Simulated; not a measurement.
# Slab bands of 1 layer of Au on Ag(111)

Aim: the slab bands of 1 layer of Au on Ag(111), with their weight on the outer layers.

Main program and level: unnamed code; plane-wave DFT, LDA, built-in PAW, in the first sound run; inputs show where later runs differ.

### 1. Set-up

The cell holds 9 atoms: 8 Ag and 1 Au. Cell: a = 2.892 Å, b = 2.892 Å, c = 36.891 Å, α = 90.0°, β = 90.0°, γ = 60.0°. Vacuum lies along c.

### 2. Relaxation

The structure is relaxed first, because levels and dipoles at a surface follow the positions of the outer atoms.

The input, input.yaml:

```yaml
crystal:
  lattice:
    - [2.8920667351, 0.0, 0.0]
    - [1.4460333675, 2.504603262, 0.0]
    - [0.0, 0.0, 36.8909008079]
  atoms:
    - { symbol: Ag, position: [0.3333333333, 0.3333333333, 0.2439625979] }
    - { symbol: Ag, position: [0.6666666667, 0.6666666667, 0.3079719484] }
    - { symbol: Ag, position: [0.0, 0.0, 0.371981299] }
    - { symbol: Ag, position: [0.3333333333, 0.3333333333, 0.4359906495] }
    - { symbol: Ag, position: [0.6666666667, 0.6666666667, 0.5] }
    - { symbol: Ag, position: [0.0, 0.0, 0.5640093505] }
    - { symbol: Ag, position: [0.3333333333, 0.3333333333, 0.628018701] }
    - { symbol: Ag, position: [0.6666666667, 0.6666666667, 0.6920280516] }
    - { symbol: Au, position: [0.0, 0.0, 0.7560374021] }
kpoints:
  mp_grid: { grid: [18, 18, 1] }
hamiltonian:
  xc: lda
scf:
  occupations: { method: fermi_dirac, width: 0.1 }
  convergence: { dr2_threshold: 1.0e-08 }
efield:
  axis: 3
  dipole_correction: true
  ramp_position: 0.97
  ramp_width: 0.06
relax:
  f_tol: 0.01
  max_steps: 60
  constraints: [{ sites: [2, 3, 4, 5] }]
output:
  write_potential: true
  write_density: true
  volumetric_format: npy
```

The run is started by

```console
dft run input.yaml --threads 4 --pin off --max-ram 12288MiB --backend cpu --events-out ev --progress --plain --runs-dir out
```

Numbers of over 12 decimals in the logs are rounded to 6 here.

Log:

```text
Engine: dft, aarch64-unknown-linux-gnu
Pseudopotentials: kind: paw
Pseudopotential: Ag, paw, valence charge 19, recommended cutoff 420 eV (normal), Ag.paw
Pseudopotential: Au, paw, valence charge 19, recommended cutoff 420 eV (normal), Au.paw
Functional definition: SPW92
  exchange = slater_x
  correlation = pw_c
Crystal: 9 atoms, lattice volume = 267.218 Å³
Basis set: ecut = 420 eV, 5211 PW (Γ)
Bands: 103, of which v1, the nominal top of the filled ones, is band 86 counted from 1 (85 counted from 0)
Symmetry: 6 space group operations
Space group: P3m1 (ITA 156), of the structure as read, at distance tolerance 6.4e-5 Å
k-points: 37 of 324 (time reversal used)
Non-local potential: Ag, projectors of the file, l = 0: 3, l = 1: 2, l = 2: 2, l = 3: 1
Non-local potential: Au, projectors of the file, l = 0: 3, l = 1: 2, l = 2: 2, l = 3: 1
PAW form: soft (Blöchl's): semilocal exchange-correlation on the pseudo side does not see the compensation charge
PAW frozen core: Ag, regenerated for the run's functional, and the local potential with it (the file was generated under x = pbe(κ = 0.804, μ = 0.219515), c = pbe(β = 0.066725))
PAW frozen core: Au, regenerated for the run's functional, and the local potential with it (the file was generated under x = pbe(κ = 0.804, μ = 0.219515), c = pbe(β = 0.066725))
PAW one-centre angular grid: Ag, 590 points (default); XC on 64 Gauss nodes
PAW one-centre angular grid: Au, 590 points (default); XC on 64 Gauss nodes
Initial density: superposition of atomic densities (neutral atoms: chi_scale 0, normalization atom), corrected by the library's trained network
Initial wavefunctions: pseudopotential atomic-orbital guess
Functional: x = slater, c = lda
SCF iter   1: F=—  HF=-72529.078113 eV  |F-HF|=—  |Δ(HF+E_count)|=         —  Δρ=1.02e-2  dr2=5.84e-1  ethr=1.77e-3  p=-0.008 e·Å  D=-5.37e-3 V/Å  ΔV_dip=0.20 eV  dr2_dipole=3.18e-1  V_vac-E_F(+/−)=5.02/4.82 eV  ⟨swp⟩=6.4  Hψ=14615  notcnv=0  defer=149
efield: sawtooth ramp at fractional position 0.9700 (set: `efield.ramp_position`, or a place that a band, a saddle search or an elastic batch's reference lends), width 0.0600; the density the first Hamiltonian is built on has a dipole p = -0.008 e·Å; the dipole correction subtracts the counter field D = -5.37e-3 V/Å, which shifts the + side's vacuum level by +0.20 eV against the − side's; the planar-averaged density in the ramp window peaks in size at 9.0e-6 e/Å³
preconditioner: auto → LDOS  [metal: Δε(μ)=0.012 eV  Ē_g=9.912 eV  σ=0.100 eV  W_gap=0.03  n_scr=58 (ndim 8)  ℏωp=22.6 eV  f_vac=0.404  D(μ)=2.87/eV (n_scr^D=16)  β→1.0]
SCF iter   2: F=—  HF=-72529.160414 eV  |F-HF|=—  |Δ(HF+E_count)|=   8.23e-2  Δρ=1.52e-2  dr2=4.98e-1  ethr=3.41e-4  p=-0.021 e·Å  D=-1.39e-2 V/Å  ΔV_dip=0.51 eV  dr2_dipole=8.98e-4  V_vac-E_F(+/−)=5.43/4.92 eV  ⟨swp⟩=2.4  Hψ=7315  notcnv=0  defer=256
SCF iter   3: F=—  HF=-72529.020883 eV  |F-HF|=—  |Δ(HF+E_count)|=   1.40e-1  Δρ=4.17e-3  dr2=4.32e-2  ethr=2.91e-4  p=-0.020 e·Å  D=-1.32e-2 V/Å  ΔV_dip=0.49 eV  dr2_dipole=5.06e-3  V_vac-E_F(+/−)=5.37/4.88 eV  ⟨swp⟩=2.0  Hψ=5695  notcnv=0  defer=256
SCF iter   4: F=—  HF=-72529.008291 eV  |F-HF|=—  |Δ(HF+E_count)|=   1.26e-2  Δρ=5.49e-4  dr2=1.20e-3  ethr=2.52e-5  p=-0.020 e·Å  D=-1.35e-2 V/Å  ΔV_dip=0.50 eV  dr2_dipole=2.40e-4  V_vac-E_F(+/−)=5.36/4.86 eV  ⟨swp⟩=2.7  Hψ=7618  notcnv=0  defer=256
SCF iter   5: F=—  HF=-72529.008018 eV  |F-HF|=—  |Δ(HF+E_count)|=   2.73e-4  Δρ=1.87e-4  dr2=1.10e-4  ethr=7.03e-7  p=-0.021 e·Å  D=-1.40e-2 V/Å  ΔV_dip=0.52 eV  dr2_dipole=1.85e-5  V_vac-E_F(+/−)=5.38/4.86 eV  ⟨swp⟩=2.3  Hψ=6340  notcnv=0  defer=256
SCF iter   6: F=—  HF=-72529.008010 eV  |F-HF|=—  |Δ(HF+E_count)|=   8.76e-6  Δρ=5.27e-5  dr2=6.11e-6  ethr=6.42e-8  p=-0.021 e·Å  D=-1.40e-2 V/Å  ΔV_dip=0.52 eV  dr2_dipole=2.81e-10  V_vac-E_F(+/−)=5.38/4.86 eV  ⟨swp⟩=2.4  Hψ=6228  notcnv=0  defer=256
SCF iter   7: F=—  HF=-72529.007883 eV  |F-HF|=—  |Δ(HF+E_count)|=   1.26e-4  Δρ=1.74e-5  dr2=9.27e-7  ethr=3.57e-9  p=-0.021 e·Å  D=-1.40e-2 V/Å  ΔV_dip=0.52 eV  dr2_dipole=3.40e-8  V_vac-E_F(+/−)=5.38/4.86 eV  ⟨swp⟩=3.1  Hψ=7501  notcnv=0  defer=255
SCF iter   8: F=—  HF=-72529.007883 eV  |F-HF|=—  |Δ(HF+E_count)|=   1.76e-7  Δρ=1.94e-6  dr2=4.52e-8  ethr=5.42e-10  p=-0.021 e·Å  D=-1.40e-2 V/Å  ΔV_dip=0.52 eV  dr2_dipole=1.93e-9  V_vac-E_F(+/−)=5.38/4.86 eV  ⟨swp⟩=2.2  Hψ=5803  notcnv=0  defer=255
SCF iter   9: F=-72529.007883 eV  HF=-72529.007883 eV  |F-HF|=7.63e-9  |Δ(HF+E_count)|=   4.76e-9  Δρ=8.16e-7  dr2=8.07e-9  ethr=5.85e-12  p=-0.021 e·Å  D=-1.40e-2 V/Å  ΔV_dip=0.52 eV  dr2_dipole=7.62e-10  V_vac-E_F(+/−)=5.38/4.86 eV  ⟨swp⟩=9.2  Hψ=24626  notcnv=0
SCF 1 converged in 9 iterations: F = -72529.007883 eV  dr2 = 8.07e-9
  greatest PAW one-centre occupation: 1.003 electrons in one spin orbital (limit 2), on the Au atom at site 8 (counted from 0), in its partial waves of l = 0
relax step   1: F+E_penalty+E_count = -72529.00788325 eV  Δ(F+E_penalty+E_count) = +0.000e0 eV  max|allowed force component| = 3.823e-1 eV/Å  Δτ_max = 0.0000 Å  (9 SCF iters, accepted)
Initial density: handed on by an earlier stage of this run
Initial wavefunctions: those handed on with the density
iter 1 solved again at ethr=7.75e-5 eV; its pass at ethr=3.10e-3 eV (dr2=1.33e-1 eV) is discarded
SCF iter   1: F=—  HF=-72529.149891 eV  |F-HF|=—  |Δ(HF+E_count)|=         —  Δρ=7.44e-3  dr2=1.41e-1  ethr=7.75e-5  p=-0.021 e·Å  D=-1.40e-2 V/Å  ΔV_dip=0.52 eV  dr2_dipole=7.92e-4  V_vac-E_F(+/−)=5.35/4.83 eV  ⟨swp⟩=2.0  Hψ=16010  notcnv=0  defer=174
efield: sawtooth ramp at fractional position 0.9700 (set: `efield.ramp_position`, or a place that a band, a saddle search or an elastic batch's reference lends), width 0.0600; the density the first Hamiltonian is built on has a dipole p = -0.021 e·Å; the dipole correction subtracts the counter field D = -1.40e-2 V/Å, which shifts the + side's vacuum level by +0.52 eV against the − side's; the planar-averaged density in the ramp window peaks in size at 6.6e-6 e/Å³
preconditioner: auto → LDOS  [metal: Δε(μ)=0.013 eV  Ē_g=10.129 eV  σ=0.100 eV  W_gap=0.03  n_scr=58 (ndim 8)  ℏωp=22.6 eV  f_vac=0.414  D(μ)=2.68/eV (n_scr^D=14)  β→1.0]
SCF iter   2: F=—  HF=-72529.149575 eV  |F-HF|=—  |Δ(HF+E_count)|=   3.16e-4  Δρ=6.56e-3  dr2=2.46e-1  ethr=7.75e-5  p=-0.026 e·Å  D=-1.75e-2 V/Å  ΔV_dip=0.65 eV  dr2_dipole=1.03e-3  V_vac-E_F(+/−)=5.58/4.94 eV  ⟨swp⟩=2.9  Hψ=7092  notcnv=0  defer=174
[...]
SCF iter   6: F=—  HF=-72529.115771 eV  |F-HF|=—  |Δ(HF+E_count)|=   1.65e-5  Δρ=2.31e-5  dr2=3.90e-6  ethr=3.59e-8  p=-0.021 e·Å  D=-1.44e-2 V/Å  ΔV_dip=0.53 eV  dr2_dipole=4.82e-8  V_vac-E_F(+/−)=5.33/4.80 eV  ⟨swp⟩=2.2  Hψ=6688  notcnv=0  defer=264
SCF iter   7: F=—  HF=-72529.115621 eV  |F-HF|=—  |Δ(HF+E_count)|=   1.50e-4  Δρ=5.51e-6  dr2=1.09e-7  ethr=2.28e-9  p=-0.021 e·Å  D=-1.44e-2 V/Å  ΔV_dip=0.53 eV  dr2_dipole=1.74e-8  V_vac-E_F(+/−)=5.33/4.80 eV  ⟨swp⟩=2.1  Hψ=5820  notcnv=0  defer=262
SCF iter   8: F=—  HF=-72529.115621 eV  |F-HF|=—  |Δ(HF+E_count)|=   5.51e-8  Δρ=2.36e-6  dr2=2.06e-8  ethr=6.35e-11  p=-0.021 e·Å  D=-1.44e-2 V/Å  ΔV_dip=0.53 eV  dr2_dipole=4.58e-9  V_vac-E_F(+/−)=5.33/4.80 eV  ⟨swp⟩=2.2  Hψ=6413  notcnv=0  defer=262
SCF iter   9: F=-72529.115621 eV  HF=-72529.115621 eV  |F-HF|=1.60e-9  |Δ(HF+E_count)|=   1.12e-9  Δρ=6.79e-7  dr2=1.67e-9  ethr=5.85e-12  p=-0.021 e·Å  D=-1.44e-2 V/Å  ΔV_dip=0.53 eV  dr2_dipole=6.69e-10  V_vac-E_F(+/−)=5.33/4.80 eV  ⟨swp⟩=9.2  Hψ=24194  notcnv=0
SCF 3 converged in 9 iterations: F = -72529.115621 eV  dr2 = 1.67e-9
relax step   3: F+E_penalty+E_count = -72529.11562133 eV  Δ(F+E_penalty+E_count) = -1.434e-2 eV  max|allowed force component| = 5.019e-2 eV/Å  Δτ_max = 0.1298 Å  (9 SCF iters, accepted)
SCF iter   1: F=—  HF=-72529.116675 eV  |F-HF|=—  |Δ(HF+E_count)|=         —  Δρ=6.31e-4  dr2=1.10e-3  ethr=7.01e-6  p=-0.021 e·Å  D=-1.44e-2 V/Å  ΔV_dip=0.53 eV  dr2_dipole=5.61e-5  V_vac-E_F(+/−)=5.33/4.80 eV  ⟨swp⟩=3.5  Hψ=8719  notcnv=0  defer=266
efield: sawtooth ramp at fractional position 0.9700 (set: `efield.ramp_position`, or a place that a band, a saddle search or an elastic batch's reference lends), width 0.0600; the density the first Hamiltonian is built on has a dipole p = -0.021 e·Å; the dipole correction subtracts the counter field D = -1.44e-2 V/Å, which shifts the + side's vacuum level by +0.53 eV against the − side's; the planar-averaged density in the ramp window peaks in size at 6.7e-6 e/Å³
preconditioner: auto → LDOS  [metal: Δε(μ)=0.018 eV  Ē_g=10.185 eV  σ=0.100 eV  W_gap=0.04  n_scr=58 (ndim 8)  ℏωp=22.6 eV  f_vac=0.419  D(μ)=2.61/eV (n_scr^D=14)  β→1.0]
SCF iter   2: F=—  HF=-72529.116474 eV  |F-HF|=—  |Δ(HF+E_count)|=   2.00e-4  Δρ=4.61e-4  dr2=1.43e-3  ethr=6.43e-7  p=-0.021 e·Å  D=-1.40e-2 V/Å  ΔV_dip=0.51 eV  dr2_dipole=2.05e-4  V_vac-E_F(+/−)=5.31/4.80 eV  ⟨swp⟩=3.0  Hψ=8772  notcnv=0  defer=266
SCF iter   3: F=—  HF=-72529.116242 eV  |F-HF|=—  |Δ(HF+E_count)|=   2.32e-4  Δρ=8.71e-5  dr2=5.09e-5  ethr=6.43e-7  p=-0.021 e·Å  D=-1.44e-2 V/Å  ΔV_dip=0.53 eV  dr2_dipole=9.13e-6  V_vac-E_F(+/−)=5.33/4.80 eV  ⟨swp⟩=2.0  Hψ=6381  notcnv=0  defer=266
SCF iter   4: F=—  HF=-72529.116244 eV  |F-HF|=—  |Δ(HF+E_count)|=   1.92e-6  Δρ=5.84e-5  dr2=1.91e-5  ethr=2.98e-8  p=-0.021 e·Å  D=-1.43e-2 V/Å  ΔV_dip=0.53 eV  dr2_dipole=2.88e-6  V_vac-E_F(+/−)=5.33/4.80 eV  ⟨swp⟩=2.6  Hψ=6613  notcnv=0  defer=266
SCF iter   5: F=—  HF=-72529.116246 eV  |F-HF|=—  |Δ(HF+E_count)|=   1.78e-6  Δρ=2.39e-5  dr2=2.53e-6  ethr=1.11e-8  p=-0.021 e·Å  D=-1.43e-2 V/Å  ΔV_dip=0.53 eV  dr2_dipole=3.96e-7  V_vac-E_F(+/−)=5.33/4.80 eV  ⟨swp⟩=2.2  Hψ=5395  notcnv=0  defer=266
SCF iter   6: F=—  HF=-72529.116120 eV  |F-HF|=—  |Δ(HF+E_count)|=   1.25e-4  Δρ=6.26e-6  dr2=2.35e-7  ethr=1.48e-9  p=-0.021 e·Å  D=-1.44e-2 V/Å  ΔV_dip=0.53 eV  dr2_dipole=4.82e-8  V_vac-E_F(+/−)=5.33/4.80 eV  ⟨swp⟩=2.1  Hψ=6371  notcnv=0  defer=266
SCF iter   7: F=-72529.116120 eV  HF=-72529.116120 eV  |F-HF|=5.66e-9  |Δ(HF+E_count)|=   4.34e-8  Δρ=1.33e-6  dr2=6.08e-9  ethr=5.85e-12  p=-0.021 e·Å  D=-1.44e-2 V/Å  ΔV_dip=0.53 eV  dr2_dipole=8.82e-10  V_vac-E_F(+/−)=5.33/4.80 eV  ⟨swp⟩=8.6  Hψ=28153  notcnv=0
SCF 4 converged in 7 iterations: F = -72529.116120 eV  dr2 = 6.08e-9
relax step   4: F+E_penalty+E_count = -72529.11612038 eV  Δ(F+E_penalty+E_count) = -4.990e-4 eV  max|allowed force component| = 2.241e-3 eV/Å  Δτ_max = 0.0152 Å  (7 SCF iters, accepted)
NSCF: frozen V_eff on 37 k-points
the band table was solved once a step of the walk had ended and its energy, with any forces and stress, was formed, with the checks that follow a solve (19435 applications of the Hamiltonian). They found nothing against the state; the energy, forces and stress were not computed again (output.eigenvalues in the input reference)
WARN: The output density's exchange-correlation potential varies sharply where the density is thin. Do not read a vacuum level from v_tot or v_xc, or from such a field of the output density. On a cell that repeats whose density bears no net charge and no dipole along the vacuum's axis use v_es (v_loc + v_h of the components); under efield.dipole_correction with no amplitude use v_es + v_field, which holds any externa [...]
SCF converged after 7 iterations
Free energy (F): -72529.116120 eV
Harris-Foulkes:  -72529.116120 eV  (|F-HF|=5.66e-9)
Internal energy: -72529.032675 eV  (E = F + TS)
E sigma→0 (E₀):  -72529.074398 eV
Entropy (-TS):   -0.083445 eV (-9.272 meV/atom)
Fermi energy:    7.792819 eV
Dipole field:    D = -0.014393 V/Å  (p = -0.021254 e·Å, saw-weighted, corrected)
Work function:   Φ+ = 5.3312 eV   Φ− = 4.8002 eV
Levels:          The Fermi level and band energies are counted from a zero that moves with the ramp; work functions are not
--- Per-component energies (eV) ---
  E_band       = -3761.993426
  E_kinetic    = 4825.540897
  E_local      = -454112.730689  (includes V_loc(G=0)·N_el)
  E_nonlocal   = 772.876217
  E_hartree    = 225288.286002
  E_xc         = -1695.984747
  E_vxc        = -2151.616448  (∫ρ·V_xc dr)
  E_paw        = -39585.598603  (= ΣΔE_a)
  E_vpaw       = -3672.578770  (= ΣTr[D̂ρ^β])
  E_aug_tail   = 0.003402  (compensation charges beyond the density's cutoff)
  E_efield     = 0.000153  (sawtooth field / dipole correction)
  E_vefield    = -0.077053  (∫n·V_field dr)
  E_ewald      = 191972.253517
  E_core_change = 6.321177  (= ΣΔE_core)
  E_smearing   = -0.083445  (= −TS)
  E_closure    = 0.000000  (closes the sum)
  Σ components = -72529.116120   (vs F -72529.116120, Δ=0.00e0)
--- Forces (eV/Å), atoms counted from 1 ---
  atom   1  Ag     0.00000000    -0.00000000    -0.00031028
  atom   2  Ag    -0.00000000     0.00000000    -0.00010326
  atom   3  Ag     0.00000000    -0.00000000     0.33925810
  atom   4  Ag     0.00000000    -0.00000000     0.00748924
  atom   5  Ag    -0.00000000     0.00000000    -0.01016978
  atom   6  Ag    -0.00000000     0.00000000    -0.34074265
  atom   7  Ag     0.00000000     0.00000000     0.00224136
  atom   8  Ag     0.00000000    -0.00000000     0.00109469
  atom   9  Au    -0.00000000     0.00000000     0.00100882
  max |Σ_I F_I| component: 2.34e-4 eV/Å
--- Band table (eV; the first three rows and the last of 37) ---
  k-point 0: bands = [... 82 lower, 4.7689, 4.8963, 4.8963, 5.1283, 5.4659, 5.4659, 6.2995, 7.5954, ... 13 higher]
  k-point 1: bands = [... 82 lower, 4.7730, 4.8122, 4.9007, 5.3142, 5.4618, 5.4876, 6.5543, 7.7987, ... 13 higher]
  k-point 2: bands = [... 82 lower, 4.7841, 4.9129, 4.9892, 5.2098, 5.4502, 6.0195, 7.0927, 8.2978, ... 13 higher]
  k-point 36: bands = [... 82 lower, 10.8781, 10.8846, 10.9848, 11.0893, 11.0897, 11.3687, 11.5921, 11.8019, ... 13 higher]
--- Relaxed structure (4 steps of the walk, 4 accepted, 0 SCFs on fresh bases) ---
  F+E_penalty+E_count = -72529.11612038 eV   max|allowed force component| = 2.241e-3 eV/Å
  atoms:
    - { symbol: Ag, position: [0.333333, 0.333333, 0.250257] }
    - { symbol: Ag, position: [0.666667, 0.666667, 0.311028] }
    - { symbol: Ag, position: [0.0, 0.0, 0.371981] }
    - { symbol: Ag, position: [0.333333, 0.333333, 0.435991] }
    - { symbol: Ag, position: [0.666667, 0.666667, 0.500000] }
    - { symbol: Ag, position: [0.0, 0.0, 0.564009] }
    - { symbol: Ag, position: [0.333333, 0.333333, 0.625211] }
    - { symbol: Ag, position: [0.666667, 0.666667, 0.686043] }
    - { symbol: Au, position: [-1.0008728308299018e-17, 1.2250775907273543e-17, 0.747811] }
```

Elapsed: 2.2 min, on 4 threads of Arm Neoverse V1, shared host; peak memory 1.2 GiB; 8.6 min of CPU time.

The steps of the relaxation:

| step | energy less that of the first step (eV) | largest force component (eV/Å) |
| --- | --- | --- |
| 1 | 0.0000 | 0.3823 |
| 2 | -0.0934 | 0.1240 |
| 3 | -0.1077 | 0.0502 |
| 4 | -0.1082 | 0.0022 |

Forces are held to the 6 operations that the run works with; a distortion that breaks them can't arise in this run.

The atoms that moved most (Å):

| atom | dx | dy | dz | length |
| --- | --- | --- | --- | --- |
| Au9 | 0.000 | 0.000 | -0.303 | 0.303 |
| Ag1 | 0.000 | 0.000 | 0.232 | 0.232 |
| Ag8 | 0.000 | 0.000 | -0.221 | 0.221 |
| Ag2 | 0.000 | 0.000 | 0.113 | 0.113 |
| Ag7 | 0.000 | 0.000 | -0.104 | 0.104 |

The relaxed structure:

```cif
data_structure
_symmetry_space_group_name_H-M 'P 1'
_symmetry_Int_Tables_number 1
_cell_length_a 2.8921
_cell_length_b 2.8921
_cell_length_c 36.8909
_cell_angle_alpha 90.000
_cell_angle_beta 90.000
_cell_angle_gamma 60.000
_cell_volume 267.22
loop_
_atom_site_label
_atom_site_type_symbol
_atom_site_fract_x
_atom_site_fract_y
_atom_site_fract_z
_atom_site_occupancy
Ag1 Ag 0.33333 0.33333 0.25026 1
Ag2 Ag 0.66667 0.66667 0.31103 1
Ag3 Ag 0.00000 0.00000 0.37198 1
Ag4 Ag 0.33333 0.33333 0.43599 1
Ag5 Ag 0.66667 0.66667 0.50000 1
Ag6 Ag 0.00000 0.00000 0.56401 1
Ag7 Ag 0.33333 0.33333 0.62521 1
Ag8 Ag 0.66667 0.66667 0.68604 1
Au9 Au 0.00000 0.00000 0.74781 1
```

Numbers from this step:

| Quantity | Value |
| --- | --- |
| energy at zero smearing | -72529.0744 eV |
| work function, upper face | 5.331 eV |
| work function, lower face | 4.800 eV |
| dipole along the normal | -0.02125 e·Å |
| step between the vacuum levels | 0.5310 eV |

The relaxation took 4 steps and lowered the energy by 0.11 eV; the largest force on the free atoms ends at 0.0022 eV/Å.

The work function of the upper face is 5.33 eV.

[end of part 1 of 3]

[Logs are printed without paths, hosts, clocks, repeated set-up lines and the standing remarks that a program may print on its own settings, such as how far it seeks lower states.]

[Hosts, paths, dates, database ids (printed as entryN), source tags and the programs' standing remarks are cut or masked in the printed files.]

[Maps of the electrostatic potential energy from the program leave out the sawtooth potential of an applied field or a dipole correction, so their vacuum need not be flat; planar profiles and work functions include it.]
